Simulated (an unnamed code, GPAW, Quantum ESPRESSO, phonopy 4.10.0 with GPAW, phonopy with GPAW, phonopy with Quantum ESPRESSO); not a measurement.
# Na3Nb (Pm-3m): zone-centre modes from displaced atoms, part 2 of 3

Wanted: relaxed cell and Γ modes of Na3Nb (Pm-3m), from more than one program.

unnamed code; DFT PBEsol, scalar-relativistic, plane waves, PAW (first level; the others are named where they enter).

So far. Step 4 (Relaxation): Little changed from the start: no atom moved by 0.005 Å and no cell edge by 0.1 %. Step 5 (Tight relaxation): The pressure is down to 1.6e-4 GPa, small enough for phonons. The relaxed cell has a = 4.674 Å (conventional setting).

The structure was built from a prototype and need not be the compound's stable phase.

## (6) Reference phonons by linear response

Linear response needs no supercell and no finite shift, so it serves as the reference.

Contents of input.yaml:

```yaml
crystal:
  lattice:
    - [4.6735760642, 0.0, 0.0]
    - [0.0, 4.6735760642, 0.0]
    - [0.0, 0.0, 4.6735760642]
  atoms:
    - { symbol: Nb, position: [0.0, 0.0, 0.0] }
    - { symbol: Na, position: [0.0, 0.5, 0.5] }
    - { symbol: Na, position: [0.5, 0.0, 0.5] }
    - { symbol: Na, position: [0.5, 0.5, 0.0] }
kpoints:
  mp_grid: { grid: [8, 8, 8] }
hamiltonian:
  xc: pbesol
scf:
  occupations: { method: fermi_dirac, width: 0.1 }
output:
  eigenvalues: true
phonons:
  method: dfpt
```

Started as:

```sh
> dft run input.yaml --threads 2 --pin off --max-ram 5120MiB --backend cpu --events-out ev --progress --plain --runs-dir out
```

Numbers of over 12 decimals in the logs are rounded to 6 here.

What it wrote:

```text
zone centre: on kpoints.mp_grid the ground state, and the responses unless they are solved on pairs of k-points, stand on 125 of the mesh's 512 k-points, reduced under 8 symmetry operations, with k and −k counted as one. Each operation leaves every solved displacement unchanged or reverses it
[...]
Crystal: 4 atoms, lattice volume = 102.082 Å³
Basis set: ecut = 420 eV, 1935 PW (Γ), exchange–correlation on 64×64×64 points (8 copies of the dense FFT grid, shifted against one another)
Bands: 24, of which v1, the nominal top of the filled ones, is band 20 counted from 1 (19 counted from 0)
Symmetry: 48 space group operations
k-points: 125 of 512 (irreducible under 8 space group operations)
[...]
SCF iter   1: F=—  HF=-8918.174997 eV  |F-HF|=—  |Δ(HF+E_count)|=         —  Δρ=4.83e-3  dr2=2.48e-2  ethr=1.77e-3  ⟨swp⟩=5.9  Hψ=26246  notcnv=0  defer=18
automatic band count: the SCF goes on with 28 bands, as 24 were too few: they end inside the smearing window of the response
[...]
SCF iter   2: F=—  HF=-8918.171191 eV  |F-HF|=—  |Δ(HF+E_count)|=   3.81e-3  Δρ=2.26e-3  dr2=6.11e-3  ethr=6.20e-5  ⟨swp⟩=1.0  Hψ=4582  notcnv=0  defer=18
[...]
SCF iter   9: F=-8918.170772 eV  HF=-8918.170772 eV  |F-HF|=1.82e-12  |Δ(HF+E_count)|=  5.46e-12  Δρ=4.09e-8  dr2=2.98e-12  ethr=1.00e-12  ⟨swp⟩=6.0  Hψ=13041  notcnv=0
SCF 1 converged in 9 iterations: F = -8918.170772 eV  dr2 = 2.98e-12
[...]
DFPT response loops at Γ: preconditioner auto → Kerker (q_TF=auto, 2.334 Å⁻¹) (partly filled bands, converged f_vac=0.000); β = 1.00, the filter's whole step (`scf.mixing.beta` (0.50) is not read by the response loops under this deck's `scf.mixing.preconditioner`; to damp them name `kerker` or `kerker_dos`, under which they read `scf.mixing.beta`, and type it under 1.00, their step now; both keys bind the ground state too); Broyden in place of MSR1
SCF converged after 9 iterations
Free energy (F): -8918.170772 eV
[...]
Internal energy: -8917.911302 eV  (E = F + TS)
E sigma→0 (E₀):  -8918.041037 eV
Entropy (-TS):   -0.259470 eV (-64.868 meV/atom)
Fermi energy:    5.137937 eV
[...]
--- Band table (eV; the first three rows and the last of 125) ---
  k-point 0: bands = [... 16 lower, 1.1148, 4.5117, 4.5117, 5.5456, 5.5456, 5.5456, 7.8809, 7.8809, ... 4 higher]
  k-point 1: bands = [... 16 lower, 1.2335, 4.5147, 4.5357, 5.4737, 5.4737, 5.5547, 7.0437, 8.0454, ... 4 higher]
  k-point 2: bands = [... 16 lower, 1.5795, 4.3797, 4.5951, 5.3234, 5.3234, 5.5768, 6.2463, 8.4629, ... 4 higher]
  k-point 124: bands = [... 16 lower, 4.4082, 4.4082, 4.4082, 5.9771, 6.0229, 6.0229, 6.1735, 6.1735, ... 4 higher]
--- Phonons (Γ-DFPT): 3 representative perturbations + reference, on 125 of 512 k-points (Σ response iterations 9) ---
  k mesh reduced under 8 symmetry operations, with k and −k counted as one. Each operation leaves every solved displacement unchanged or reverses it
  ASR residual: 1.042e-3 → 0.000e0 eV/Å²; symmetrization residual: 1.123e-5 eV/Å²
  ASR residual per site (eV/Å²): 1.04e-3 1.60e-5 1.60e-5 1.60e-5
  Γ frequencies (cm⁻¹): 0.00 0.00 0.00 118.61 118.61 118.61 159.02 159.02 159.02 203.99 203.99 203.99
  non-analytic LO–TO correction: not included (Born effective charges unavailable; polar crystals: no LO–TO splitting at Γ)
```

Wall time 37 s (2 threads of Intel Xeon 6975P-C (Granite Rapids), shared host); peak memory 1.2 GiB; 70 s of CPU time.

Worked out from the results:

```yaml
sum_rule_residual_before_enforcement: 0.001042 eV/Å²
highest_optical_zone_centre_mode_no_lo_to_term: 204.0 cm⁻¹
lowest_optical_zone_centre_mode: 118.6 cm⁻¹
```

No LO-TO term; unit eigenvectors of the mass-weighted matrix. The modes at Γ (shares of kinetic energy by element, %):

```
mode  frequency (cm⁻¹)  symmetry  Nb %  Na %
   1               0.0       T1u    57    43
   2               0.0       T1u    57    43
   3               0.0       T1u    57    43
   4             118.6       T1u    32    68
   5             118.6       T1u    32    68
   6             118.6       T1u    32    68
   7             159.0       T2u     0   100
   8             159.0       T2u     0   100
   9             159.0       T2u     0   100
  10             204.0       T1u    10    90
  11             204.0       T1u    10    90
  12             204.0       T1u    10    90
```

Displacements in mode 4 (118.6 cm⁻¹), the largest set to 1:
```
Nb1  0.03 -0.06 -0.36
Na2 -0.08  0.04  0.23
Na3 -0.02  0.18  0.23
Na4 -0.02  0.04  1.00
```

Displacements in mode 12 (204.0 cm⁻¹), the largest set to 1:
```
Nb1 -0.28  0.00  0.00
Na2 -0.86  0.02 -0.01
Na3  1.00 -0.02 -0.01
Na4  1.00  0.02  0.01
```

The lowest optical mode at Γ lies at 119 cm⁻¹.

## (7) Forces on displaced atoms, GPAW LDA

At the zone centre all cells move alike, so single atoms of the unit cell are moved, by 0.01 Å along the few directions that symmetry leaves unlike. Plane waves don't move with the atoms and converge with the cutoff; the PAW setups add fixed atomic parts.

This step: DFT LDA, scalar-relativistic, plane waves, GPAW PAW setups (GPAW 26.7.0).

Contents of forces.py:

```python
import os
import numpy as np
from ase.io import read, write
from gpaw import GPAW, PW, FermiDirac
from glob import glob
from ase.parallel import parprint, world

def calculator(label):
    return GPAW(mode=PW(600), xc='LDA', kpts={'size': (8, 8, 8), 'gamma': True}, occupations=FermiDirac(0.1),
                convergence={'forces': 1e-4, 'density': 1e-7}, maxiter=200, txt=label + '.txt')

forces = []
for name in sorted(glob('POSCAR-*')):
    atoms = read(name, format='vasp')
    atoms.calc = calculator(name.replace('POSCAR', 'disp'))
    forces.append(atoms.get_forces())
    parprint(name, 'energy', round(atoms.get_potential_energy(), 6), 'eV  largest force', round(float(abs(forces[-1]).max()), 5), 'eV/A', flush=True)
if world.rank == 0:
    np.save('forces.npy', np.array(forces))
```

Contents of POSCAR:

```
Nb Na
 1.0000000000000000
     4.6735760642068138   -0.0000000000000000   -0.0000000000000000
    -0.0000000000000000    4.6735760642068138    0.0000000000000000
    -0.0000000000000000    0.0000000000000000    4.6735760642068138
 Nb  Na 
   1   3
Direct
 -0.0000000000000000 -0.0000000000000000 -0.0000000000000000
 -0.0000000000000000  0.5000000000000000  0.5000000000000000
  0.5000000000000000  0.0000000000000000  0.5000000000000000
  0.5000000000000000  0.5000000000000000  0.0000000000000000
```

Contents of displace.py:

```python
import phonopy
from phonopy.interface.calculator import read_crystal_structure, write_supercells_with_displacements

cell, info = read_crystal_structure('POSCAR', interface_mode='vasp')
ph = phonopy.Phonopy(cell, supercell_matrix=[1, 1, 1], primitive_matrix='P')
ph.generate_displacements(distance=0.01)
write_supercells_with_displacements('vasp', ph.supercell, ph.supercells_with_displacements)
ph.save('phonopy_disp.yaml')
print(len(ph.supercells_with_displacements), 'displaced supercells of', len(ph.supercell), 'atoms')
```

Started as:

```sh
> python displace.py
> mpirun -n 2 gpaw python forces.py
```

What it wrote:

```text
POSCAR-001 energy -10.879217 eV  largest force 0.02811 eV/A
POSCAR-002 energy -10.879268 eV  largest force 0.01457 eV/A
```

The largest force components lie between 0.015 and 0.028 eV/Å.

## (8) Force constants by phonopy, GPAW LDA

Forces over shifts give the constants, symmetry fills in the rest, and the drift of the forces is removed so that the acoustic modes vanish at Γ.

Contents of phonons.py:

```python
import numpy as np
import phonopy

ph = phonopy.load('phonopy_disp.yaml', produce_fc=False, is_nac=False)
f = np.load('forces.npy')
ph.forces = f - f.mean(axis=1, keepdims=True)
ph.produce_force_constants()
ph.symmetrize_force_constants()
ph.run_qpoints([[0, 0, 0]])
print('THz', np.round(ph.qpoints.frequencies[0], 3))
ph.set_irreps([0, 0, 0], degeneracy_tolerance=0.05)
ph.show_irreps()
```

Started as:

```sh
> python phonons.py
```

What it wrote:

```text
THz [-0.    -0.     0.     3.528  3.528  3.528  4.577  4.577  4.577  5.842
  5.842  5.842]

-------------------------------
  Irreducible representations
-------------------------------
q-point: [0. 0. 0.]
Point group: m-3m
Point group at q-point: m-3m

Original rotation matrices:

     1         2         3         4         5         6
 --------  --------  --------  --------  --------  --------
  1  0  0  -1  0  0   0 -1  0   0  1  0  -1  0  0   1  0  0
  0  1  0   0 -1  0   1  0  0  -1  0  0   0 -1  0   0  1  0
  0  0  1   0  0 -1   0  0  1   0  0 -1   0  0  1   0  0 -1

     7         8         9        10        11        12
 --------  --------  --------  --------  --------  --------
  0  1  0   0 -1  0   1  0  0  -1  0  0   0 -1  0   0  1  0
 -1  0  0   1  0  0   0 -1  0   0  1  0  -1  0  0   1  0  0
  0  0  1   0  0 -1   0  0 -1   0  0  1   0  0 -1   0  0  1

    13        14        15        16        17        18
 --------  --------  --------  --------  --------  --------
 -1  0  0   1  0  0   0  1  0   0 -1  0   0  0  1   0  0 -1
  0  1  0   0 -1  0   1  0  0  -1  0  0   1  0  0  -1  0  0
  0  0 -1   0  0  1   0  0 -1   0  0  1   0  1  0   0 -1  0

    19        20        21        22        23        24
 --------  --------  --------  --------  --------  --------
  0  0  1   0  0 -1   0  0  1   0  0 -1   0  0  1   0  0 -1
  0 -1  0   0  1  0  -1  0  0   1  0  0   0  1  0   0 -1  0
  1  0  0  -1  0  0   0 -1  0   0  1  0  -1  0  0   1  0  0

    25        26        27        28        29        30
 --------  --------  --------  --------  --------  --------
  0  0 -1   0  0  1   0  0 -1   0  0  1   0  0 -1   0  0  1
  1  0  0  -1  0  0   0 -1  0   0  1  0  -1  0  0   1  0  0
  0 -1  0   0  1  0  -1  0  0   1  0  0   0  1  0   0 -1  0

    31        32        33        34        35        36
 --------  --------  --------  --------  --------  --------
  0  0 -1   0  0  1   0  1  0   0 -1  0   1  0  0  -1  0  0
[...]
37        38        39        40        41        42
 --------  --------  --------  --------  --------  --------
[...]
43        44        45        46        47        48
 --------  --------  --------  --------  --------  --------
[...]
Transformation matrix:

 1.000  0.000  0.000
 0.000  1.000  0.000
 0.000  0.000  1.000

Rotation matrices after transformation matrix:

     E         i        C4        S4       C4^2       sgh
 --------  --------  --------  --------  --------  --------
[...]
C4        S4       C4^2       sgh       C2        sgd
 --------  --------  --------  --------  --------  --------
[...]
C4^2       sgh       C2        sgd       C3        S6
 --------  --------  --------  --------  --------  --------
[...]
C2        sgd       C3        S6        C4        S4
 --------  --------  --------  --------  --------  --------
[...]
C3        S6        C2        sgd       C3        S6
 --------  --------  --------  --------  --------  --------
[...]
C4        S4        C3        S6        C4        S4
 --------  --------  --------  --------  --------  --------
[...]
0  1  0   0 -1  0   0  0  1   0  0 -1   0  0  1   0  0 -1
  1  0  0  -1  0  0   1  0  0  -1  0  0   0 -1  0   0  1  0

    C3        S6        C2        sgd       C3        S6
 --------  --------  --------  --------  --------  --------
  0 -1  0   0  1  0  -1  0  0   1  0  0   0 -1  0   0  1  0
  0  0  1   0  0 -1   0  0  1   0  0 -1   0  0 -1   0  0  1
 -1  0  0   1  0  0   0  1  0   0 -1  0   1  0  0  -1  0  0

    C2        sgd       C3        S6        C4        S4
 --------  --------  --------  --------  --------  --------
 -1  0  0   1  0  0   0  1  0   0 -1  0   1  0  0  -1  0  0
  0  0 -1   0  0  1   0  0 -1   0  0  1   0  0 -1   0  0  1
  0 -1  0   0  1  0  -1  0  0   1  0  0   0  1  0   0 -1  0

Character table:

  1 (  -0.000): T1u
    ( 3,   0.0) ( 3, 180.0) ( 1,   0.0) ( 1, 180.0) ( 1, 180.0) ( 1,   0.0)
    ( 1,   0.0) ( 1, 180.0) ( 1, 180.0) ( 1,   0.0) ( 1, 180.0) ( 1,   0.0)
    ( 1, 180.0) ( 1,   0.0) ( 1, 180.0) ( 1,   0.0) ( 0,   0.0) ( 0,   0.0)
    ( 1, 180.0) ( 1,   0.0) ( 0,   0.0) ( 0,   0.0) ( 1,   0.0) ( 1, 180.0)
    ( 0,   0.0) ( 0,   0.0) ( 1, 180.0) ( 1,   0.0) ( 0,   0.0) ( 0,   0.0)
    ( 1,   0.0) ( 1, 180.0) ( 0,   0.0) ( 0,   0.0) ( 1,   0.0) ( 1, 180.0)
    ( 0,   0.0) ( 0,   0.0) ( 1, 180.0) ( 1,   0.0) ( 0,   0.0) ( 0,   0.0)
    ( 1, 180.0) ( 1,   0.0) ( 0,   0.0) ( 0,   0.0) ( 1,   0.0) ( 1, 180.0)

  4 (   3.528): T1u
    ( 3,   0.0) ( 3, 180.0) ( 1,   0.0) ( 1, 180.0) ( 1, 180.0) ( 1,   0.0)
    ( 1,   0.0) ( 1, 180.0) ( 1, 180.0) ( 1,   0.0) ( 1, 180.0) ( 1,   0.0)
    ( 1, 180.0) ( 1,   0.0) ( 1, 180.0) ( 1,   0.0) ( 0,   0.0) ( 0,   0.0)
    ( 1, 180.0) ( 1,   0.0) ( 0,   0.0) ( 0,   0.0) ( 1,   0.0) ( 1, 180.0)
    ( 0,   0.0) ( 0,   0.0) ( 1, 180.0) ( 1,   0.0) ( 0,   0.0) ( 0,   0.0)
    ( 1,   0.0) ( 1, 180.0) ( 0,   0.0) ( 0,   0.0) ( 1,   0.0) ( 1, 180.0)
    ( 0,   0.0) ( 0,   0.0) ( 1, 180.0) ( 1,   0.0) ( 0,   0.0) ( 0,   0.0)
    ( 1, 180.0) ( 1,   0.0) ( 0,   0.0) ( 0,   0.0) ( 1,   0.0) ( 1, 180.0)

  7 (   4.577): T2u
[...]
10 (   5.842): T1u
    ( 3,   0.0) ( 3, 180.0) ( 1,   0.0) ( 1, 180.0) ( 1, 180.0) ( 1,   0.0)
    ( 1,   0.0) ( 1, 180.0) ( 1, 180.0) ( 1,   0.0) ( 1, 180.0) ( 1,   0.0)
    ( 1, 180.0) ( 1,   0.0) ( 1, 180.0) ( 1,   0.0) ( 0,   0.0) ( 0,   0.0)
    ( 1, 180.0) ( 1,   0.0) ( 0,   0.0) ( 0,   0.0) ( 1,   0.0) ( 1, 180.0)
    ( 0,   0.0) ( 0,   0.0) ( 1, 180.0) ( 1,   0.0) ( 0,   0.0) ( 0,   0.0)
    ( 1,   0.0) ( 1, 180.0) ( 0,   0.0) ( 0,   0.0) ( 1,   0.0) ( 1, 180.0)
    ( 0,   0.0) ( 0,   0.0) ( 1, 180.0) ( 1,   0.0) ( 0,   0.0) ( 0,   0.0)
    ( 1, 180.0) ( 1,   0.0) ( 0,   0.0) ( 0,   0.0) ( 1,   0.0) ( 1, 180.0)
```

Numbers from this step:

```
highest optical zone-centre mode (no LO-TO term) : 194.9 cm⁻¹
lowest optical zone-centre mode                  : 117.7 cm⁻¹
```

No LO-TO term; unit eigenvectors of the mass-weighted matrix. Modes at Γ, with each element's share of the kinetic energy:

```csv
mode,frequency (cm⁻¹),symmetry,Nb %,Na %
1,0.0,T1u,57,43
2,0.0,T1u,57,43
3,0.0,T1u,57,43
4,117.7,T1u,33,67
5,117.7,T1u,33,67
6,117.7,T1u,33,67
7,152.7,T2u,0,100
8,152.7,T2u,0,100
9,152.7,T2u,0,100
10,194.9,T1u,10,90
11,194.9,T1u,10,90
12,194.9,T1u,10,90
```

The highest optical mode goes from 204 cm⁻¹ in the first level to 195 cm⁻¹ in the same cell, which was relaxed with PBEsol and not with LDA.

## (9) Side by side: unnamed-code PBEsol and GPAW LDA 600

Both runs label their modes, so like is set beside like.

Numbers from this step:

```
root-mean-square difference : 6.41 cm⁻¹
largest difference          : 9.1 cm⁻¹
```

Optical modes, paired by symmetry label. Frequencies side by side, by row:

```csv
q (reciprocal lattice),mode,unnamed-code PBEsol (cm⁻¹),GPAW LDA 600 (cm⁻¹)
0 0 0,4,118.6,117.7
0 0 0,5,118.6,117.7
0 0 0,6,118.6,117.7
0 0 0,7,159,152.7
0 0 0,8,159,152.7
0 0 0,9,159,152.7
0 0 0,10,204,194.9
0 0 0,11,204,194.9
0 0 0,12,204,194.9
```

The largest difference on the solved modes is 9.1 cm⁻¹, 4.5 % of the first level's highest frequency, on a mode that goes from 204 to 195 cm⁻¹.

## (10) Forces on displaced atoms, Quantum ESPRESSO PBEsol

Plane waves with PseudoDojo NC potentials: the basis doesn't move with the atoms and converges with the cutoff.

This step: DFT PBEsol, scalar-relativistic, plane waves, PseudoDojo norm-conserving pseudopotentials (Quantum ESPRESSO 7.5).

Contents of forces.py:

```python
import os
import numpy as np
from ase.io import read, write
from ase.calculators.espresso import Espresso, EspressoProfile
from glob import glob

def calculator(label):
    return Espresso(profile=EspressoProfile(command='mpirun -n 2 pw.x -nk 2', pseudo_dir=os.path.abspath('pseudo')), directory=label,
                    pseudopotentials={'Nb': 'Nb.upf', 'Na': 'Na.upf'}, kpts=(8, 8, 8),
                    input_data=dict(ecutwfc=76.0, ecutrho=304.0, occupations='smearing', smearing='fd', degauss=0.00735, conv_thr=1e-10,
                                    mixing_beta=0.7, electron_maxstep=200, tprnfor=True, tstress=False))

forces = []
for name in sorted(glob('POSCAR-*')):
    atoms = read(name, format='vasp')
    atoms.calc = calculator(name.replace('POSCAR', 'disp'))
    forces.append(atoms.get_forces())
    print(name, 'energy', round(atoms.get_potential_energy(), 6), 'eV  largest force', round(float(abs(forces[-1]).max()), 5), 'eV/A', flush=True)
np.save('forces.npy', np.array(forces))
```

POSCAR is that of step 7.

displace.py is that of step 7.

Started as:

```sh
> python displace.py
> python forces.py
```

What it wrote:

```text
POSCAR-001 energy -5414.196315 eV  largest force 0.0304 eV/A
POSCAR-002 energy -5414.196318 eV  largest force 0.02128 eV/A
```

The largest force components lie between 0.021 and 0.030 eV/Å.

[end of part 2 of 3]

[Host names and launcher messages were left out of these logs when they were recorded.]

[Logs are printed without paths, hosts, clocks, repeated set-up lines and the standing remarks that a program may print on its own settings, such as how far it seeks lower states.]

[Hosts, paths, dates, database ids (printed as entryN), source tags and the programs' standing remarks are cut or masked in the printed files.]
